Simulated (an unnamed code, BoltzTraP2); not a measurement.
**BeBi2C (invented, chalcopyrite type): band edges, effective masses and transport**

Wanted: the gap, valleys, effective masses and constant-relaxation-time transport of BeBi2C (invented, chalcopyrite type).

Method: DFT PBEsol, scalar-relativistic, plane waves, PAW, in the unnamed code.

### 1. Starting point

The structure is tetragonal, space group I-42d (No. 122). Conventional cell: a = 5.473 Å, b = 5.473 Å, c = 10.947 Å, α = 90.00°, β = 90.00°, γ = 90.00°. Nearest to Be lie 4 Bi at 2.37 Å. Nearest to C lie 4 Bi at 2.37 Å. Nearest to Bi lie 2 Be at 2.37 Å and 2 C at 2.37 Å. Farther neighbours are not listed.

### 2. A first look on a coarse mesh

A cheap first run: it tells metal from semiconductor and sets the mesh and the occupations of what follows.

Input file input.yaml:

```yaml
crystal:
  lattice:
    - [-2.73664, 2.73664, 5.47328]
    - [2.73664, -2.73664, 5.47328]
    - [2.73664, 2.73664, -5.47328]
  atoms:
    - { symbol: Be, position: [0.0, 0.0, 0.0] }
    - { symbol: Be, position: [0.75, 0.25, 0.5] }
    - { symbol: C, position: [0.5, 0.5, 0.0] }
    - { symbol: C, position: [0.25, 0.75, 0.5] }
    - { symbol: Bi, position: [0.375, 0.875, 1.0] }
    - { symbol: Bi, position: [0.875, 0.375, 0.0] }
    - { symbol: Bi, position: [0.125, 0.125, 0.5] }
    - { symbol: Bi, position: [0.625, 0.625, 0.5] }
kpoints:
  mp_grid: { grid: [6, 6, 6] }
hamiltonian:
  xc: pbesol
scf:
  occupations: { method: gaussian, width: 0.1 }
output:
  forces: true
  stress: true
  eigenvalues: true
```

Command:

```sh
$ dft run input.yaml --threads 4 --pin off --max-ram 9216MiB --backend cpu --events-out ev --progress --plain --runs-dir out
```

Numbers of over 12 decimals in the logs are rounded to 6 here.

Log:

```text
Engine: dft, x86_64-unknown-linux-gnu
Pseudopotentials: kind: paw
Pseudopotential: Be, paw, valence charge 2, recommended cutoff 420 eV (normal), Be.paw
Pseudopotential: C, paw, valence charge 4, recommended cutoff 420 eV (normal), C.paw
Pseudopotential: Bi, paw, valence charge 15, recommended cutoff 420 eV (normal), Bi.paw
Functional definition: PBEsol
  exchange = pbesol_x
  correlation = pbesol_c
Crystal: 8 atoms, lattice volume = 163.962 Å³
Basis set: ecut = 420 eV, 3195 PW (Γ), exchange–correlation on 90×90×90 points (8 copies of the dense FFT grid, shifted against one another)
Bands: 44, of which v1, the nominal top of the filled ones, is band 36 counted from 1 (35 counted from 0)
Symmetry: 8 space group operations
Space group: I-42d (ITA 122), of the structure as read, at distance tolerance 5.5e-5 Å
k-points: 30 of 216 (time reversal used)
Non-local potential: Be, projectors of the file, l = 0: 2, l = 1: 2, l = 2: 1
Non-local potential: C, projectors of the file, l = 0: 2, l = 1: 2, l = 2: 1
Non-local potential: Bi, projectors of the file, l = 0: 2, l = 1: 2, l = 2: 2, l = 3: 2
PAW form: soft (Blöchl's): semilocal exchange-correlation on the pseudo side does not see the compensation charge
PAW frozen core: Be, regenerated for the run's functional, and the local potential with it (the file was generated under x = pbe(κ = 0.804, μ = 0.219515), c = pbe(β = 0.066725))
PAW frozen core: C, regenerated for the run's functional, and the local potential with it (the file was generated under x = pbe(κ = 0.804, μ = 0.219515), c = pbe(β = 0.066725))
PAW frozen core: Bi, regenerated for the run's functional, and the local potential with it (the file was generated under x = pbe(κ = 0.804, μ = 0.219515), c = pbe(β = 0.066725))
PAW one-centre angular grid: Be, 110 points (default); XC on 64 Gauss nodes
PAW one-centre angular grid: C, 110 points (default); XC on 64 Gauss nodes
PAW one-centre angular grid: Bi, 590 points (default); XC on 64 Gauss nodes
Initial density: superposition of atomic densities (neutral atoms: chi_scale 0, normalization atom), corrected by the library's trained network
Initial wavefunctions: pseudopotential atomic-orbital guess
Functional: x = pbesol(κ = 0.804, μ = 0.123457), c = pbesol(β = 0.046)
SCF iter   1: F=—  HF=-49634.353221 eV  |F-HF|=—  |Δ(HF+E_count)|=         —  Δρ=7.05e-3  dr2=1.13e-1  ethr=1.77e-3  ⟨swp⟩=7.2  Hψ=6024  notcnv=0
preconditioner: auto → Kerker (q_TF=auto, 2.379 Å⁻¹)  [metal: Δε(μ)=0.027 eV  Ē_g=17.978 eV  σ=0.100 eV  W_gap=0.15  n_scr=36 (ndim 8)  ℏωp=24.6 eV  f_vac=0.005  D(μ)=0.47/eV (n_scr^D=0)]
SCF iter   2: F=—  HF=-49634.328093 eV  |F-HF|=—  |Δ(HF+E_count)|=   2.51e-2  Δρ=2.37e-3  dr2=1.61e-2  ethr=1.57e-4  ⟨swp⟩=2.0  Hψ=1732  notcnv=0
SCF iter   3: F=—  HF=-49634.325273 eV  |F-HF|=—  |Δ(HF+E_count)|=   2.82e-3  Δρ=1.17e-3  dr2=4.83e-3  ethr=2.24e-5  ⟨swp⟩=2.4  Hψ=1480  notcnv=0
SCF iter   4: F=—  HF=-49634.324747 eV  |F-HF|=—  |Δ(HF+E_count)|=   5.25e-4  Δρ=2.94e-4  dr2=2.47e-4  ethr=6.71e-6  ⟨swp⟩=2.0  Hψ=1552  notcnv=0
SCF iter   5: F=—  HF=-49634.324834 eV  |F-HF|=—  |Δ(HF+E_count)|=   8.65e-5  Δρ=1.07e-4  dr2=2.92e-5  ethr=3.43e-7  ⟨swp⟩=2.0  Hψ=1682  notcnv=0
SCF iter   6: F=—  HF=-49634.324907 eV  |F-HF|=—  |Δ(HF+E_count)|=   7.34e-5  Δρ=2.24e-5  dr2=1.11e-6  ethr=4.06e-8  ⟨swp⟩=2.0  Hψ=1720  notcnv=0
SCF iter   7: F=—  HF=-49634.324908 eV  |F-HF|=—  |Δ(HF+E_count)|=   8.53e-7  Δρ=6.55e-6  dr2=1.12e-7  ethr=1.55e-9  ⟨swp⟩=2.2  Hψ=1840  notcnv=0
SCF iter   8: F=-49634.324908 eV  HF=-49634.324908 eV  |F-HF|=2.04e-10  |Δ(HF+E_count)|=   4.10e-8  Δρ=1.76e-6  dr2=8.08e-9  ethr=1.39e-10  ⟨swp⟩=9.8  Hψ=5765  notcnv=0
SCF 1 converged in 8 iterations: F = -49634.324908 eV  dr2 = 8.08e-9
  greatest PAW one-centre occupation: 0.988 electrons in one spin orbital (limit 2), on the Bi atom at site 7 (counted from 0), in its partial waves of l = 2
SCF converged after 8 iterations
Free energy (F): -49634.324908 eV
Harris-Foulkes:  -49634.324908 eV  (|F-HF|=2.04e-10)
Internal energy: -49634.323064 eV  (E = F + TS)
E sigma→0 (E₀):  -49634.323986 eV
Entropy (-TS):   -0.001844 eV (-0.231 meV/atom)
Fermi energy:    10.248190 eV
--- Per-component energies (eV) ---
  E_band       = -372.135578
  E_kinetic    = 1421.973507
  E_local      = -6303.011335  (includes V_loc(G=0)·N_el)
  E_nonlocal   = 2311.991155
  E_hartree    = 2047.841720
  E_xc         = -728.582378
  E_vxc        = -728.511509  (∫ρ·V_xc dr)
  E_paw        = -42347.849081  (= ΣΔE_a)
  E_vpaw       = -1170.257336  (= ΣTr[D̂ρ^β])
  E_aug_tail   = -0.001889  (compensation charges beyond the density's cutoff)
  E_ewald      = -6037.105036
  E_core_change = 0.420273  (= ΣΔE_core)
  E_smearing   = -0.001844  (= −TS)
  E_closure    = -0.000000  (closes the sum)
  Σ components = -49634.324908   (vs F -49634.324908, Δ=0.00e0)
--- Forces (eV/Å), atoms counted from 1 ---
  atom   1  Be    -0.00000000     0.00000000    -0.00000000
  atom   2  Be    -0.00000000    -0.00000000    -0.00000000
  atom   3  C     -0.00000000     0.00000000     0.00000000
  atom   4  C     -0.00000000    -0.00000000     0.00000000
  atom   5  Bi    -1.23237895     0.00000000    -0.00000000
  atom   6  Bi     1.23237895     0.00000000    -0.00000000
  atom   7  Bi     0.00000000     1.23237895    -0.00000000
  atom   8  Bi    -0.00000000    -1.23237895    -0.00000000
  max |Σ_I F_I| component: 1.39e-17 eV/Å
--- Stress (GPa, compression-positive) ---
        1.594167       0.000000       0.000000
       -0.000000       1.594167       0.000000
        0.000000       0.000000       1.631277
  P = ⅓ Tr σ = 1.6065 GPa (16.065 kbar)
--- Band table (eV; the first three rows and the last of 30) ---
  k-point 0: bands = [... 32 lower, 7.1448, 10.2117, 10.2117, 10.2476, 10.5394, 10.9837, 11.1302, 12.9706, ... 4 higher]
  k-point 1: bands = [... 32 lower, 7.5172, 8.4242, 9.4014, 10.0887, 11.1303, 11.4563, 12.2586, 12.6525, ... 4 higher]
  k-point 2: bands = [... 32 lower, 7.8467, 8.1120, 8.7132, 9.7435, 10.9098, 11.3550, 12.7578, 12.8191, ... 4 higher]
  k-point 29: bands = [... 32 lower, 7.9979, 7.9979, 8.6124, 8.6124, 10.3564, 10.3564, 11.4457, 11.4457, ... 4 higher]
```

The job ended after 3.1 s (4 threads of Intel Xeon Platinum 8488C (Sapphire Rapids), shared host; peak memory 0.6 GiB; 11 s of CPU time).

Numbers from this step:

```yaml
free_energy: -49634.3249 eV
energy_at_zero_smearing: -49634.3240 eV
smearing_term_ts: 0.001844 eV
pressure: 1.607 GPa
energy_per_atom: -6204.2905 eV
volume_per_atom: 20.50 Å³
vbm_k: 0, 0, 0
cbm_k: 0, 0, -0.5
gap_on_the_ground_state_mesh: 0.04768 eV
direct_gap_on_the_ground_state_mesh: 0.2918 eV
```

Force by atom:

```tsv
atom	x (eV/Å)	y (eV/Å)	z (eV/Å)	size
Be1	0.00	0.00	0.00	0.00
Be2	0.00	0.00	0.00	0.00
C3	0.00	0.00	0.00	0.00
C4	0.00	0.00	0.00	0.00
Bi5	-1.23	0.00	0.00	1.23
Bi6	1.23	0.00	0.00	1.23
Bi7	0.00	1.23	0.00	1.23
Bi8	0.00	-1.23	0.00	1.23
```

The cell starts compressed (1.6 GPa), and the mesh shows a gap of 0.05 eV.

### 3. Rough relaxation

The start is far from rest, so a rough relaxation on the coarse mesh comes first.

input.yaml, as its differences from that of step 2:

```diff
@@ -24 +24,6 @@
   eigenvalues: true
+relax:
+  adjacent_minimum: "off"
+  f_tol: 0.05
+  max_steps: 80
+  cell: { stress_tol: 0.5 }
```

Log:

```text
[...]
Crystal: 8 atoms, lattice volume = 163.962 Å³
Basis set: ecut = 420 eV, 3195 PW (Γ), exchange–correlation on 90×90×90 points (8 copies of the dense FFT grid, shifted against one another)
Bands: 44, of which v1, the nominal top of the filled ones, is band 36 counted from 1 (35 counted from 0)
Symmetry: 8 space group operations
[...]
k-points: 30 of 216 (time reversal used)
[...]
SCF iter   1: F=—  HF=-49634.353221 eV  |F-HF|=—  |Δ(HF+E_count)|=         —  Δρ=7.05e-3  dr2=1.13e-1  ethr=1.77e-3  ⟨swp⟩=7.2  Hψ=6024  notcnv=0
[...]
SCF iter   8: F=-49634.324908 eV  HF=-49634.324908 eV  |F-HF|=2.04e-10  |Δ(HF+E_count)|=   4.08e-8  Δρ=1.76e-6  dr2=8.08e-9  ethr=1.39e-10  ⟨swp⟩=9.8  Hψ=5738  notcnv=0
SCF 1 converged in 8 iterations: F = -49634.324908 eV  dr2 = 8.08e-9
[...]
relax step   1: F+E_penalty+E_count = -49634.32490806 eV  Δ(F+E_penalty+E_count) = +0.000e0 eV  max|allowed force component| = 1.232e0 eV/Å  Δτ_max = 0.0000 Å  P = +1.607 GPa  Ω = 163.962 Å³  (8 SCF iters, dr2 threshold 1.00e-7 eV, accepted)
Crystal: 8 atoms, lattice volume = 169.376 Å³
Basis set: ecut = 420 eV, 3371 PW (Γ), exchange–correlation on 90×90×90 points (8 copies of the dense FFT grid, shifted against one another)
[...]
iter 1 solved again at ethr=7.58e-4 eV; its pass at ethr=3.10e-3 eV (dr2=5.46e-1 eV) is discarded
[...]
SCF iter   6: F=-49634.462573 eV  HF=-49634.462573 eV  |F-HF|=6.80e-9  |Δ(HF+E_count)|=   1.40e-6  Δρ=6.18e-6  dr2=7.38e-8  ethr=1.11e-9  ⟨swp⟩=8.6  Hψ=6516  notcnv=0
SCF 2 converged in 6 iterations: F = -49634.462573 eV  dr2 = 7.38e-8
[...]
relax step   2: F+E_penalty+E_count = -49634.46257259 eV  Δ(F+E_penalty+E_count) = -1.377e-1 eV  max|allowed force component| = 9.145e-1 eV/Å  Δτ_max = 0.1894 Å  P = +0.879 GPa  Ω = 169.376 Å³  energy of the carried Pulay correction = -2.980e-3 eV  (6 SCF iters, dr2 threshold 8.00e-7 eV, accepted)
Crystal: 8 atoms, lattice volume = 169.543 Å³
Basis set: ecut = 420 eV, 3323 PW (Γ), exchange–correlation on 90×90×90 points (8 copies of the dense FFT grid, shifted against one another)
[...]
SCF iter   6: F=-49634.619296 eV  HF=-49634.619296 eV  |F-HF|=8.58e-9  |Δ(HF+E_count)|=   3.26e-7  Δρ=1.49e-5  dr2=5.99e-7  ethr=1.11e-9  ⟨swp⟩=5.7  Hψ=6562  notcnv=0
SCF 3 converged in 6 iterations: F = -49634.619296 eV  dr2 = 5.99e-7
[...]
relax step   3: F+E_penalty+E_count = -49634.61929560 eV  Δ(F+E_penalty+E_count) = -1.567e-1 eV  max|allowed force component| = 1.888e-2 eV/Å  Δτ_max = 0.0745 Å  P = -0.191 GPa  Ω = 169.543 Å³  energy of the carried Pulay correction = -3.070e-3 eV  (6 SCF iters, dr2 threshold 8.00e-7 eV, accepted)
[...]
SCF iter   1: F=—  HF=-49634.622553 eV  |F-HF|=—  |Δ(HF+E_count)|=         —  Δρ=2.41e-4  dr2=5.29e-6  ethr=1.46e-6  ⟨swp⟩=3.0  Hψ=8885  notcnv=0
eigensolver tolerance schedule: the retry pair's looser diagonalisation over-reported the residual by 197.70 of it (diagonalisation noise at 0.10 of the residual, at the tolerance the schedule requests for it); recorded, not acted on — ethr = c·dr2/N_el stays at c = 1.0e-1
[...]
SCF iter   2: F=—  HF=-49634.622765 eV  |F-HF|=—  |Δ(HF+E_count)|=   2.12e-4  Δρ=1.22e-4  dr2=1.22e-6  ethr=7.35e-9  ⟨swp⟩=2.0  Hψ=2318  notcnv=0
[...]
SCF iter   5: F=-49634.622871 eV  HF=-49634.622871 eV  |F-HF|=1.22e-9  |Δ(HF+E_count)|=   7.60e-8  Δρ=9.76e-7  dr2=2.16e-9  ethr=1.11e-11  ⟨swp⟩=6.8  Hψ=5723  notcnv=0
SCF 4 converged in 5 iterations: F = -49634.622871 eV  dr2 = 2.16e-9
relax step   4: F+E_penalty+E_count = -49634.62287080 eV  Δ(F+E_penalty+E_count) = -3.575e-3 eV  max|allowed force component| = 1.861e-2 eV/Å  Δτ_max = 0.0000 Å  P = -0.171 GPa  Ω = 169.543 Å³  stress off target by 2.19e-1 GPa  SCF on the basis re-selected at this cell (its energy is not comparable with the rows above)  (5 SCF iters)
basis re-selected at this cell: Δ(F+E_penalty+E_count) = -3.575e-3 eV, ΔP = +0.020 GPa vs the last step (what re-selecting the basis moved, of the pressure what is left beyond the Pulay correction that the steps carried, after the strain that the cell walked since its last selection, with what the two solves' SCF thresholds leave and, on support functions, any second-order correction that the steps lacked; it is no m [...]
SCF converged after 5 iterations
Free energy (F): -49634.622871 eV
[...]
Internal energy: -49634.621960 eV  (E = F + TS)
E sigma→0 (E₀):  -49634.622416 eV
Entropy (-TS):   -0.000910 eV (-0.114 meV/atom)
Fermi energy:    9.810736 eV
[...]
--- Forces (eV/Å), atoms counted from 1 ---
  atom   1  Be    -0.00000000     0.00000000    -0.00000000
  atom   2  Be    -0.00000000    -0.00000000    -0.00000000
  atom   3  C     -0.00000000     0.00000000    -0.00000000
  atom   4  C      0.00000000    -0.00000000    -0.00000000
  atom   5  Bi     0.01861016     0.00000000     0.00000000
  atom   6  Bi    -0.01861016    -0.00000000    -0.00000000
  atom   7  Bi     0.00000000    -0.01861016     0.00000000
  atom   8  Bi    -0.00000000     0.01861016     0.00000000
  max |Σ_I F_I| component: 5.90e-17 eV/Å
--- Stress (GPa, compression-positive) ---
       -0.147125       0.000000       0.000000
        0.000000      -0.147125      -0.000000
        0.000000       0.000000      -0.219386
  P = ⅓ Tr σ = -0.1712 GPa (-1.712 kbar)
--- Band table (eV; the first three rows and the last of 30) ---
  k-point 0: bands = [... 32 lower, 6.9330, 9.6904, 9.6904, 9.8022, 9.8321, 10.5710, 10.8254, 12.3848, ... 4 higher]
  k-point 1: bands = [... 32 lower, 7.2057, 7.9943, 9.0316, 9.5667, 10.7316, 10.8848, 11.8768, 12.1143, ... 4 higher]
  k-point 2: bands = [... 32 lower, 7.5919, 7.6603, 8.4562, 9.2748, 10.4697, 10.9525, 12.1806, 12.2097, ... 4 higher]
  k-point 29: bands = [... 32 lower, 7.4928, 7.4928, 8.4046, 8.4046, 10.1806, 10.1806, 11.0668, 11.0668, ... 4 higher]
--- Relaxed structure (3 steps of the walk, 3 accepted, 1 SCFs on fresh bases) ---
  F+E_penalty+E_count = -49634.62287080 eV   max|allowed force component| = 1.861e-2 eV/Å   (the final SCF, on the basis selected at the relaxed cell)
  cell:  # Å, volume = 169.5427 Å³
    - [-2.786832, 2.786832, 5.457547]
    - [2.786832, -2.786832, 5.457547]
    - [2.786832, 2.786832, -5.457547]
  atoms:
    - { symbol: Be, position: [0, -6.338880802651455e-19, -6.338880802651494e-19] }
    - { symbol: Be, position: [0.750000, 0.250000, 0.500000] }
    - { symbol: C, position: [0.5, 0.5, -6.338880802651433e-19] }
    - { symbol: C, position: [0.250000, 0.750000, 0.500000] }
    - { symbol: Bi, position: [0.375000, 0.854007, 0.979007] }
    - { symbol: Bi, position: [0.875, 0.395993, 0.020993] }
    - { symbol: Bi, position: [0.145993, 0.125, 0.520993] }
    - { symbol: Bi, position: [0.604007, 0.625, 0.479007] }
```

Wall time 13 s (4 threads); peak memory 0.65 GiB.

Step by step:

```tsv
step	energy less that of the first step (eV)	largest force component (eV/Å)	pressure (GPa)	volume (Å³)
1	0.0000	1.2324	1.61	163.96
2	-0.1377	0.9145	0.88	169.38
3	-0.2944	0.0189	-0.19	169.54
4*	-0.2980	0.0186	-0.17	169.54
```

Relaxation steps marked * repeat the geometry before them on a plane-wave basis chosen anew for their cell, so energy and pressure can jump there.

Forces are held to the 8 operations that the run works with; a distortion that breaks them can't arise in this run.

```tsv
conventional cell, symmetrised	before	after	change
a (Å)	5.473	5.574	+1.8 %
b (Å)	5.473	5.574	+1.8 %
c (Å)	10.947	10.915	-0.3 %
volume (Å³/atom)	20.50	21.19	+3.4 %
```

The atoms that moved most (Å, as changes of fractional coordinates times the final cell):

```tsv
atom	dx	dy	dz	length
Bi7	0.000	0.117	0.000	0.117
Bi6	0.117	0.000	0.000	0.117
Bi8	0.000	-0.117	0.000	0.117
Bi5	-0.117	0.000	0.000	0.117
```

Numbers from this step:

| Property | Result |
| --- | --- |
| free energy | -49634.6229 eV |
| energy at zero smearing | -49634.6224 eV |
| smearing term TS | 9.10e-4 eV |
| pressure | -0.1712 GPa |
| energy per atom | -6204.3278 eV |
| volume per atom | 21.19 Å³ |
| CBM k | 0, 0, 0 |
| gap on the ground-state mesh | 0.02990 eV |
| direct gap on the ground-state mesh | 0.02990 eV |

The relaxation ends with a largest force component of 0.019 eV/Å and a pressure of -0.17 GPa.

(Continued in part 2 of 4.)

[Launcher and loader lines and one remark on files are left out of these logs.]

[Logs are printed without paths, hosts, clocks, repeated set-up lines and the standing remarks that a program may print on its own settings, such as how far it seeks lower states.]

[Hosts, paths, dates, database ids (printed as entryN), source tags and the programs' standing remarks are cut or masked in the printed files.]
